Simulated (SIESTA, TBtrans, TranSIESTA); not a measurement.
# Transport through furandithiolate between two C chains, part 2 of 5

Wanted: T(E) and the current-voltage curve of furandithiolate between two C chains. The current runs along the third cell vector; the first and last atoms are layers of the leads.

SIESTA 5.4.2, TranSIESTA 5.4.2 and TBtrans 5.4.2; PBEsol, numerical atomic orbitals (DZP), PseudoDojo norm-conserving files converted to PSML; Green functions with half-infinite leads (the session's first sound run).

So far. Step 2 (The electrode): SIESTA lists orbital radii in bohr. The longest on the lead's atoms, 5.41 bohr, is 2.86 Å, so two such orbitals overlap up to 5.73 Å; the nearest atoms of layers two apart are 8.96 Å apart. The projectors of the pseudopotentials let the Hamiltonian reach a little farther than the overlap.

## 3. The junction at zero bias, case first run

This step: PBEsol, numerical atomic orbitals (DZP), PseudoDojo norm-conserving files converted to PSML; open system by non-equilibrium Green functions (TranSIESTA 5.4.2).

The scattering region is made self-consistent with the leads attached; the density comes from a contour in the complex plane, and the charge is free to flow in or out.

File DEV.fdf:

```
SystemLabel DEV
NumberOfAtoms 25
NumberOfSpecies 4
%block ChemicalSpeciesLabel
  1 6 C
  2 16 S
  3 1 H
  4 8 O
%endblock ChemicalSpeciesLabel
LatticeConstant 1.0 Ang
%block LatticeVectors
  13.037247 0.000000 0.000000
  0.000000 9.000000 0.000000
  0.000000 0.000000 27.796685
%endblock LatticeVectors
AtomicCoordinatesFormat Ang
%block AtomicCoordinatesAndAtomicSpecies
  6.518624 4.500000 0.640000 1
  6.518624 4.500000 1.920000 1
  6.518624 4.500000 3.200000 1
  6.518624 4.500000 4.480000 1
  6.518624 4.500000 5.760000 1
  6.518624 4.500000 7.040000 1
  6.518624 4.500000 8.320000 1
  6.518624 4.500000 9.600000 1
  7.288869 4.500009 11.171376 2
  7.599806 4.500010 12.880809 1
  9.787247 4.500012 13.067274 3
  8.812696 4.500010 13.535436 1
  6.589421 4.500006 13.794983 4
  8.523318 4.499999 14.922528 1
  7.148519 4.500000 15.039180 1
  9.235031 4.499993 15.735956 3
  6.174122 4.500002 16.480929 2
  6.518624 4.500000 18.196685 1
  6.518624 4.500000 19.476685 1
  6.518624 4.500000 20.756685 1
  6.518624 4.500000 22.036685 1
  6.518624 4.500000 23.316685 1
  6.518624 4.500000 24.596685 1
  6.518624 4.500000 25.876685 1
  6.518624 4.500000 27.156685 1
%endblock AtomicCoordinatesAndAtomicSpecies
XC.Functional GGA
XC.Authors PBEsol
PAO.BasisSize DZP
PAO.EnergyShift 0.01 Ry
PAO.SplitNorm 0.15
Mesh.Cutoff 300 Ry
ElectronicTemperature 300 K
Spin non-polarized
MaxSCFIterations 200
SCF.MustConverge true
SCF.DM.Tolerance 0.002
SCF.H.Tolerance 0.03 eV
TS.SCF.DM.Tolerance 0.0001
TS.SCF.H.Tolerance 2.205e-04 Ry
SCF.Mixer.Method Pulay
SCF.Mixer.Weight 0.1
SCF.Mixer.History 10
WriteMullikenPop 1
%block kgrid.MonkhorstPack
  1 0 0 0.0
  0 1 0 0.0
  0 0 6 0.0
%endblock kgrid.MonkhorstPack
%block TS.Elecs
  Left
  Right
%endblock TS.Elecs
%block TS.Elec.Left
  HS ELEC.TSHS
  DM-init bulk
  chemical-potential Left
  semi-inf-direction -A3
  electrode-position 1
  bulk true
  Eta 0.0001 eV
  Out-of-core true
  tbt.Out-of-core false
%endblock TS.Elec.Left
%block TS.Elec.Right
  HS ELEC.TSHS
  DM-init bulk
  chemical-potential Right
  semi-inf-direction +A3
  electrode-position end -1
  bulk true
  Eta 0.0001 eV
  Out-of-core true
  tbt.Out-of-core false
%endblock TS.Elec.Right
%block TS.ChemPots
  Left
  Right
%endblock TS.ChemPots
%block TS.ChemPot.Left
  mu V/2
  contour.eq
    begin
      C-Left
      T-Left
    end
%endblock TS.ChemPot.Left
%block TS.Contour.C-Left
  part circle
  from -40.0 eV + V/2 to -10 kT + V/2
  points 25
  method g-legendre
%endblock TS.Contour.C-Left
%block TS.Contour.T-Left
  part tail
  from prev to inf
  points 10
  method g-fermi
%endblock TS.Contour.T-Left
%block TS.ChemPot.Right
  mu -V/2
  contour.eq
    begin
      C-Right
      T-Right
    end
%endblock TS.ChemPot.Right
%block TS.Contour.C-Right
  part circle
  from -40.0 eV - V/2 to -10 kT - V/2
  points 25
  method g-legendre
%endblock TS.Contour.C-Right
%block TS.Contour.T-Right
  part tail
  from prev to inf
  points 10
  method g-fermi
%endblock TS.Contour.T-Right
TS.Elecs.Neglect.Principal true
TS.Contours.Eq.Pole 2.5 eV
%block TS.Contours.nEq
  neq
%endblock TS.Contours.nEq
%block TS.Contour.nEq.neq
  part line
  from -|V|/2 - 5 kT to |V|/2 + 5 kT
  delta 0.02 eV
  method mid-rule
%endblock TS.Contour.nEq.neq
SaveElectrostaticPotential true
DM.UseSaveDM true
SolutionMethod transiesta
TS.Voltage 0 eV
TS.SCF.dQ.Converge false
TS.Contours.nEq.Eta 0.005 eV
```

Launch:

```bash
OMP_NUM_THREADS=1 mpirun -n 4 siesta DEV.fdf > main.scf0.out
```

The program printed:

```text
[set-up: chosen lines alone; mixer, timer, moment and ruler lines and repeats of a warning are left out throughout]
                           *  WELCOME TO SIESTA  *
reinit: Reading from file DEV.fdf
reinit: System Label: DEV
# WARNING: This information might be incomplete!
siesta: System type = chain
initatomlists: Number of atoms, orbitals, and projectors:     25   309   219
redata: Spin configuration                          = none
redata: Mesh Cutoff                                 =   300.0000 Ry
redata: Max. number of SCF Iter                     =      200
Total number of electrons:   100.000000
siesta: k-grid: Number of k-points = 4
ts: Voltage                                         =    0.0000 Volts
ts: Electronic temperature                          =  300.000000 K
ts: Solution method                                 =    BTD
ts:           >> Electrodes <<
ts: >> Left
ts:   Semi-infinite direction for electrode         = negative wrt. E3
ts:   Chemical shift                                =    0.000000 eV
ts:   Electronic temperature                        =  300.000000 K
ts:   Bulk H, S in electrode region                 =    T
ts: >> Right
ts:   Semi-infinite direction for electrode         = positive wrt. E3
ts:   Chemical shift                                =    0.000000 eV
ts:   Electronic temperature                        =  300.000000 K
ts:   Bulk H, S in electrode region                 =    T
ts:            >> Residual contour <<
ts:    Number of poles                              =   16
ts:          >> Equilibrium contour <<
 Left principal cell is perfect!
 Right principal cell is perfect!
Attempting to read DM, EDM from TSDE file... Failed...
Attempting to read DM from file... Failed...
transiesta: Initialization run using siesta
InitMesh: MESH = 144 x 96 x 300 = 4147200
InitMesh: Mesh cutoff (required, used) =   300.000   314.456 Ry
[...]
iscf     Eharris(eV)        E_KS(eV)     FreeEng(eV)     dDmax    Ef(eV) dHmax(eV)
   scf:    1    -4247.189768    -4284.841058    -4284.863465  1.934912 -5.462311 20.783989
   scf:    2    -4311.397084    -4306.089322    -4306.092203  0.285098 -5.965675  6.495956
   scf:    3    -4309.172876    -4307.783175    -4307.800584  0.037747 -5.837446  4.924641
   scf:    4    -4308.798820    -4308.904484    -4308.947922  0.109722 -5.470212  4.045831
   scf:    5    -4305.323983    -4308.407440    -4308.408841  0.139838 -4.998037  4.822996
   scf:    6    -4308.283135    -4308.378891    -4308.380130  0.026742 -4.722698  5.601334
   scf:    7    -4310.113858    -4309.507969    -4309.527836  0.036354 -4.851645  1.743697
   scf:    8    -4302.586092    -4307.648606    -4307.690635  0.203121 -4.954678  7.380722
   scf:    9    -4308.388886    -4309.570362    -4309.590328  0.198184 -4.721222  1.903434
   scf:   10    -4309.741582    -4309.679367    -4309.706234  0.023151 -4.752200  0.764312
   scf:   11    -4309.585234    -4309.673969    -4309.708100  0.031408 -4.792326  0.740012
   scf:   12    -4309.707263    -4309.696540    -4309.728194  0.011949 -4.780077  0.174961
   scf:   13    -4309.698167    -4309.698721    -4309.729185  0.005988 -4.775775  0.101811
   scf:   14    -4309.698738    -4309.698735    -4309.729203  0.000890 -4.776928  0.105644
   scf:   15    -4309.695463    -4309.697829    -4309.729216  0.004014 -4.784091  0.098283
   scf:   16    -4309.698952    -4309.698465    -4309.729548  0.001403 -4.782846  0.035513
   scf:   17    -4309.698918    -4309.698733    -4309.729595  0.001062 -4.781960  0.012030
SCF Convergence by DM+H criterion
max |DM_out - DM_in|         :     0.0010621815
max |H_out - H_in|      (eV) :     0.0120302660
SCF cycle converged after 17 iterations
[...]
*  WELCOME TO TRANSIESTA  *
[...]
transiesta: Initializing bulk DM in electrodes.
[...]
transiesta: Charge distribution, target =    100.00000
Total charge                  [Q]  :     99.81016
Device                        [D]  :     50.24896
Left                          [E1] :    22.36292
Left                 / device [C1] :     1.59113
Right                         [E2] :    22.36292
Right                / device [C2] :     1.60715
Other                         [O]  :      1.63708
Excess charge                [dQ]  : -1.89839E-01
ts-q:         D        E1        C1        E2        C2         dQ
ts-q:    50.669    22.363     1.507    22.363     1.492  0.305E-01
[...]
iscf     Eharris(eV)        E_KS(eV)     FreeEng(eV)     dDmax    Ef(eV) dHmax(eV)
ts-scf:    1    -5534.340706    -5532.437922    -5532.437922  0.219942 -4.781960  1.620291
ts-q:    49.831    22.363     1.569    22.363     1.602 -0.635E+00
ts-scf:    2    -5521.794344    -5528.135203    -5528.135203  0.167073 -4.781960  4.611445
ts-q:    50.214    22.363     1.623    22.363     1.614 -0.187E+00
ts-scf:    3    -5538.509984    -5533.460648    -5533.460648  0.116336 -4.781960  1.570109
ts-q:    50.405    22.363     1.595    22.363     1.624 -0.130E-01
ts-scf:    4    -5532.543627    -5533.135011    -5533.135011  0.090164 -4.781960  1.022112
ts-q:    50.281    22.363     1.620    22.363     1.634 -0.102E+00
ts-scf:    5    -5532.871089    -5533.038466    -5533.038466  0.039805 -4.781960  0.295225
ts-q:    50.283    22.363     1.620    22.363     1.638 -0.959E-01
ts-scf:    6    -5533.443339    -5533.240820    -5533.240820  0.009377 -4.781960  0.183413
ts-q:    50.373    22.363     1.620    22.363     1.641 -0.283E-02
ts-scf:    7    -5534.240914    -5533.747060    -5533.747060  0.016074 -4.781960  0.713510
ts-q:    50.131    22.363     1.626    22.363     1.643 -0.237E+00
ts-scf:    8    -5531.001313    -5532.538566    -5532.538566  0.054660 -4.781960  1.825645
ts-q:    50.490    22.363     1.624    22.363     1.643  0.119E+00
ts-scf:    9    -5534.842650    -5533.979606    -5533.979606  0.085968 -4.781960  2.193499
ts-q:    50.228    22.363     1.623    22.363     1.641 -0.145E+00
ts-scf:   10    -5531.910713    -5533.163805    -5533.163805  0.068703 -4.781960  0.972212
ts-q:    50.214    22.363     1.625    22.363     1.643 -0.156E+00
ts-scf:   11    -5532.645575    -5532.908386    -5532.908386  0.017015 -4.781960  0.817994
ts-q:    50.281    22.363     1.624    22.363     1.642 -0.911E-01
ts-scf:   12    -5533.722301    -5533.313836    -5533.313836  0.012962 -4.781960  0.206155
ts-q:    50.303    22.363     1.623    22.363     1.642 -0.689E-01
ts-scf:   13    -5533.478106    -5533.394808    -5533.394808  0.005745 -4.781960  0.056266
ts-q:    50.300    22.363     1.623    22.363     1.642 -0.719E-01
ts-scf:   14    -5533.385492    -5533.390506    -5533.390506  0.000863 -4.781960  0.015007
ts-q:    50.299    22.363     1.623    22.363     1.642 -0.729E-01
ts-scf:   15    -5533.380777    -5533.385758    -5533.385758  0.000232 -4.781960  0.003335
ts-q:    50.299    22.363     1.623    22.363     1.642 -0.732E-01
ts-scf:   16    -5533.382347    -5533.384085    -5533.384085  0.000044 -4.781960  0.000517
SCF Convergence by DM+H criterion
max |DM_out - DM_in|         :     0.0000438831
max |H_out - H_in|      (eV) :     0.0005174694
     Q(TS) - Q(dev)          :    -0.0732388728
SCF cycle converged after 16 iterations
[...]
siesta: E_KS(eV) =            -4309.9884
[...]
Max    3.605813    constrained
[...]
Max    3.605813    constrained
[...]
transiesta: Charge distribution, target =    100.00000
Total charge                  [Q]  :     99.92676
Device                        [D]  :     50.29884
Left                          [E1] :    22.36292
Left                 / device [C1] :     1.62325
Right                         [E2] :    22.36292
Right                / device [C2] :     1.64175
Other                         [O]  :      1.63708
Excess charge                [dQ]  : -7.32389E-02
[...]
siesta: Final energy (eV):
siesta:  Band Struct. =   -1328.202299
siesta:       Kinetic =    2728.445992
siesta:       Hartree =    6885.411304
siesta:         Edftu =       0.000000
siesta:       Eso     =       0.000000
siesta:    Ext. field =       0.000000
siesta:         Exch. =   -1302.078181
siesta:         Corr. =    -131.234672
siesta:     Bulk bias =       0.000000
siesta:   Exch.-corr. =   -1433.312853
siesta:  Ion-electron =  -16273.939914
siesta:       Ion-ion =    3783.407025
siesta:       Ekinion =       0.000000
siesta: D3 dispersion =       0.000000
siesta:         Total =   -4309.988445
ts:         E-dN  =       0.000000
ts:     Band Stru =    -732.137985
ts:       Kinetic =    1440.980406
ts:      Ion-elec =  -16209.869968
ts:         Total =   -5533.384085
siesta:         Fermi =      -4.781960
siesta: Atomic forces (eV/Ang):
siesta:      1    0.000017    0.000000   -0.004529
siesta:      2    0.000022    0.000000    0.002643
siesta:      3    0.000139    0.000000    0.001770
siesta:      4    0.000100    0.000000   -0.022708
siesta:      5    0.011291    0.000000   -0.065618
siesta:      6   -0.129731   -0.000000   -1.103407
siesta:      7   -0.071298    0.000001    3.025846
siesta:      8    0.091182   -0.000014    2.797305
siesta:      9    1.815902    0.000044   -3.605813
siesta:     10   -2.446888   -0.000012    0.759987
siesta:     11    0.867728    0.000001   -0.476979
siesta:     12    0.798007   -0.000034    0.106059
siesta:     13   -1.601414   -0.000000    0.862313
siesta:     14    0.320306    0.000023   -0.712401
siesta:     15    1.952365   -0.000011    0.749338
siesta:     16    0.662311    0.000001    0.777536
siesta:     17   -3.153015   -0.000000    2.588008
siesta:     18    0.702982    0.000003   -3.485372
siesta:     19    0.205531   -0.000001   -3.324353
siesta:     20   -0.019450   -0.000000    1.061413
siesta:     21   -0.001484   -0.000000    0.103881
siesta:     22    0.000255   -0.000000    0.025000
siesta:     23   -0.000027    0.000000   -0.017436
siesta:     24    0.000036   -0.000000   -0.021414
siesta:     25    0.000025   -0.000000   -0.015354
siesta: ----------------------------------------
siesta:    Tot    0.004888    0.000000    0.005715
[...]
WARNING: BASIS_ENTHALPY and BASIS_HARRIS_ENTHALPY files are deprecated. They will be removed in future releases.
[...]
Mulliken Atomic Populations:
Atom #   charge [q] valence [e]  Species
     1    -0.000000    4.000000  C
     2    -0.000000    4.000000  C
     3    -0.000000    4.000000  C
     4    -0.000165    4.000165  C
     5    -0.006078    4.006078  C
     6     0.013157    3.986843  C
     7    -0.063068    4.063068  C
     8    -0.043215    4.043215  C
     9     0.117636    5.882364  S
    10    -0.059620    4.059620  C
    11    -0.227254    1.227254  H
    12     0.198766    3.801234  C
    13     0.193449    5.806551  O
    14     0.200416    3.799584  C
    15    -0.056542    4.056542  C
    16    -0.230187    1.230187  H
    17     0.156775    5.843225  S
    18    -0.055046    4.055046  C
    19    -0.063450    4.063450  C
    20     0.003760    3.996240  C
    21    -0.005880    4.005880  C
    22    -0.000214    4.000214  C
    23    -0.000000    4.000000  C
    24     0.000000    4.000000  C
    25     0.000000    4.000000  C
--------------------
 Total     0.073239
[...]
dhscf: Vacuum level (max, mean) =   -0.068227   -0.248970 eV
[...]
Job completed
Job completed
```

The job ended after 33 s (4 MPI ranks of Arm Neoverse V1, shared host; peak memory 1.3 GiB).

This step gave:

| Item | Value |
| --- | --- |
| orbitals | 309 |
| excess charge of the open region | -0.0732 e |

The open region is not held to a fixed charge; it ends 0.073 electron under neutrality, which can shift levels. The largest force on an atom between the electrode layers and over 3 Å from them is 4.1 eV/Å, so this geometry lies far from its minimum at this level.

## 4. T(E) at 0 V, case first run

This step: PBEsol, numerical atomic orbitals (DZP), PseudoDojo norm-conserving files converted to PSML; open system by non-equilibrium Green functions (TBtrans 5.4.2).

With the Hamiltonian fixed, the transmission follows on an energy grid along the real axis; no further self-consistency is needed.

File TBT.fdf:

```
TS.Voltage 0 eV
%block TBT.k
  1 0 0 0.0
  0 1 0 0.0
  0 0 1 0.0
%endblock TBT.k
%block TBT.Contour.line
  from -2.0125 eV to 2.0125 eV
  delta 0.025 eV
  method mid-rule
%endblock TBT.Contour.line
TBT.T.Bulk true
TBT.DOS.Gf true
TBT.T.Eig 3
TBT.Elecs.Eta 0.0001 eV
TBT.DOS.A true
TBT.Current.Orb true
%include DEV.fdf
```

Launch:

```bash
OMP_NUM_THREADS=1 mpirun -n 4 tbtrans TBT.fdf > main.tbt0.out
```

The program printed:

```text
[set-up: chosen lines alone; mixer, timer, moment and ruler lines and repeats of a warning are left out throughout]
                           *  WELCOME TO TBtrans  *
reinit: Reading from file TBT.fdf
reinit: System Label: DEV
tbt: Number of transport k-points = 1
tbt: Electronic temperature (reference)             =  300.0000 K
tbt: No applied bias
tbt:           >> Electrodes <<
tbt: >> Left
tbt:   Chemical shift                               =    0.000000 eV
tbt:   Electronic temperature                       =  300.000000 K
tbt:   Electrode self-energy imaginary Eta          =  0.1000E-03 eV
tbt: >> Right
tbt:   Chemical shift                               =    0.000000 eV
tbt:   Electronic temperature                       =  300.000000 K
tbt:   Electrode self-energy imaginary Eta          =  0.1000E-03 eV
ts:              >> TBtrans contour <<
 Left principal cell is perfect!
 Right principal cell is perfect!
Region (13): [A]-device
  [ 7 -- 19 ]
  [ 1 -- 6 ]
  [ 7 -- 10 ]
  [ 20 -- 25 ]
Region (3): [TRI] device region
tbt: [memory] sum of electrode and sparse: 1.775 MB
tbt: Estimated file size of DEV.TBT.nc: 11.126 MB
[...]
Currents (ensure entire Fermi function window):
Left -> Right, V [V] / I [A]:  0.00000     V /  0.00000     A
Left -> Right, V [V] / P [W]:  0.00000     V /  0.00000     W
```

Elapsed: 3.1 s, on 4 MPI ranks; peak memory 0.18 GiB.

Numbers from this step:

```
transmission at the Fermi level : 0.4652
open channels of the lead       : 2.000
conductance                     : 0.5262 G₀
thermopower                     : -15.15 μV/K
```

One spin. Transmission against energy, zero at the Fermi level:

| energy (eV) | transmission |
| --- | --- |
| -2.000 | 0.890 |
| -1.900 | 0.890 |
| -1.800 | 0.895 |
| -1.700 | 0.906 |
| -1.600 | 0.922 |
| -1.500 | 0.941 |
| -1.400 | 0.961 |
| -1.300 | 0.981 |
| -1.200 | 0.995 |
| -1.100 | 1.000 |
| -1.000 | 0.992 |
| -0.900 | 0.967 |
| -0.800 | 0.925 |
| -0.700 | 0.867 |
| -0.600 | 0.798 |
| -0.500 | 0.724 |
| -0.400 | 0.649 |
| -0.300 | 0.579 |
| -0.200 | 0.516 |
| -0.100 | 0.466 |
| 0.000 | 0.465 |
| 0.050 | 1.10 |
| 0.100 | 0.331 |
| 0.200 | 0.307 |
| 0.300 | 0.283 |
| 0.400 | 0.262 |
| 0.500 | 0.245 |
| 0.600 | 0.233 |
| 0.700 | 0.226 |
| 0.800 | 0.223 |
| 0.900 | 0.227 |
| 1.000 | 0.238 |
| 1.100 | 0.262 |
| 1.200 | 0.305 |
| 1.300 | 0.383 |
| 1.400 | 0.515 |
| 1.500 | 0.688 |
| 1.575 | 0.746 |
| 1.600 | 0.733 |
| 1.700 | 0.567 |
| 1.800 | 0.399 |
| 1.900 | 0.301 |
| 2.000 | 0.253 |

Mulliken DOS an atom, one spin over height of the atomic layer and energy from the Fermi level.

log10 of the mean of each cell in states/eV. Values, 12 rows by 10 columns:
```
-1.4 -0.9 -1.2 -1.7 -1.5 -1.2 -2.7 -0.5 -0.5 -1.2
-1.4 -0.8 -1.1 -1.5 -1.4 -0.9 -2.5 -0.2 -0.4 -0.9
-1.6 -0.8 -1.1 -1.8 -1.7 -1.2 -2.6 -0.7 -0.7 -1.2
-1.7 -0.8 -1.1 -1.9 -1.8 -1.4 -2.8 -0.9 -0.8 -1.5
-1.6 -0.8 -1.0 -1.8 -1.8 -1.5 -2.8 -1.0 -0.8 -1.6
-0.7  0.1  0.4 -0.3 -1.0 -1.0 -1.6 -0.8 -0.7 -1.4
-1.2 -0.8 -0.7 -1.4 -1.6 -1.3 -2.5 -0.9 -0.8 -1.4
-1.1 -0.9 -0.7 -1.4 -1.5 -1.2 -2.6 -0.8 -0.8 -1.2
-1.0 -0.9 -0.7 -1.4 -1.5 -1.1 -2.6 -0.8 -0.8 -1.2
-1.0 -0.9 -0.7 -1.3 -1.6 -1.1 -2.6 -0.9 -0.8 -1.2
-1.0 -0.8 -0.7 -1.4 -1.6 -1.2 -2.7 -0.9 -0.8 -1.1
-0.9 -0.9 -0.6 -1.4 -1.7 -1.2 -2.8 -0.8 -0.8 -1.0
```
Columns: height of the atomic layer (Å) from 8.32 to 19.5 (not evenly spaced); rows upwards: energy from the Fermi level (eV) from -2 to 2.

One spin. The open channels of the lead stays at 2.00 for energy from -2 to 2 eV.

The eigenchannel transmission by energy, zero at the Fermi level:

| energy (eV) | channel 1 | channel 2 |
| --- | --- | --- |
| -2.000 | 0.873 | 0.0168 |
| -1.900 | 0.873 | 0.0167 |
| -1.800 | 0.879 | 0.0166 |
| -1.700 | 0.890 | 0.0166 |
| -1.600 | 0.905 | 0.0166 |
| -1.500 | 0.924 | 0.0166 |
| -1.400 | 0.945 | 0.0168 |
| -1.300 | 0.964 | 0.0169 |
| -1.200 | 0.978 | 0.0172 |
| -1.100 | 0.982 | 0.0175 |
| -1.000 | 0.974 | 0.0179 |
| -0.900 | 0.948 | 0.0184 |
| -0.800 | 0.906 | 0.0190 |
| -0.700 | 0.847 | 0.0199 |
| -0.600 | 0.778 | 0.0209 |
| -0.500 | 0.702 | 0.0222 |
| -0.400 | 0.625 | 0.0240 |
| -0.300 | 0.552 | 0.0265 |
| -0.200 | 0.486 | 0.0307 |
| -0.100 | 0.426 | 0.0398 |
| 0.000 | 0.375 | 0.0902 |
| 0.100 | 0.331 | 4.2e-5 |
| 0.200 | 0.293 | 0.0134 |
| 0.300 | 0.262 | 0.0208 |
| 0.400 | 0.236 | 0.0264 |
| 0.500 | 0.213 | 0.0320 |
| 0.600 | 0.195 | 0.0383 |
| 0.700 | 0.180 | 0.0460 |
| 0.800 | 0.167 | 0.0561 |
| 0.900 | 0.157 | 0.0700 |
| 1.000 | 0.148 | 0.0899 |
| 1.100 | 0.142 | 0.120 |
| 1.200 | 0.168 | 0.137 |
| 1.300 | 0.249 | 0.134 |
| 1.400 | 0.384 | 0.132 |
| 1.500 | 0.557 | 0.131 |
| 1.600 | 0.601 | 0.132 |
| 1.700 | 0.433 | 0.134 |
| 1.800 | 0.260 | 0.139 |
| 1.900 | 0.156 | 0.145 |
| 2.000 | 0.154 | 0.0990 |

The conductance is 0.526 G0. That is a thermal mean; T at the Fermi level itself gives 0.465 G0. By hand: With G0 = 2e²/h = 77.48 µS, G = 0.526 × 77.48 µS = 40.8 µS, a resistance of 24.5 kΩ. The shot noise follows from the channels: F = ΣT(1 − T)/ΣT = 0.316 / 0.465 = 0.68.

(Part 2 of 5 ends here.)

[Logs are printed without paths, hosts, clocks, repeated set-up lines and the standing remarks that a program may print on its own settings, such as how far it seeks lower states.]

[Hosts, paths, dates, database ids (printed as entryN), source tags and the programs' standing remarks are cut or masked in the printed files.]

[The hand estimate by Mott's formula is printed only where it lies within 25 % of the full integral.]
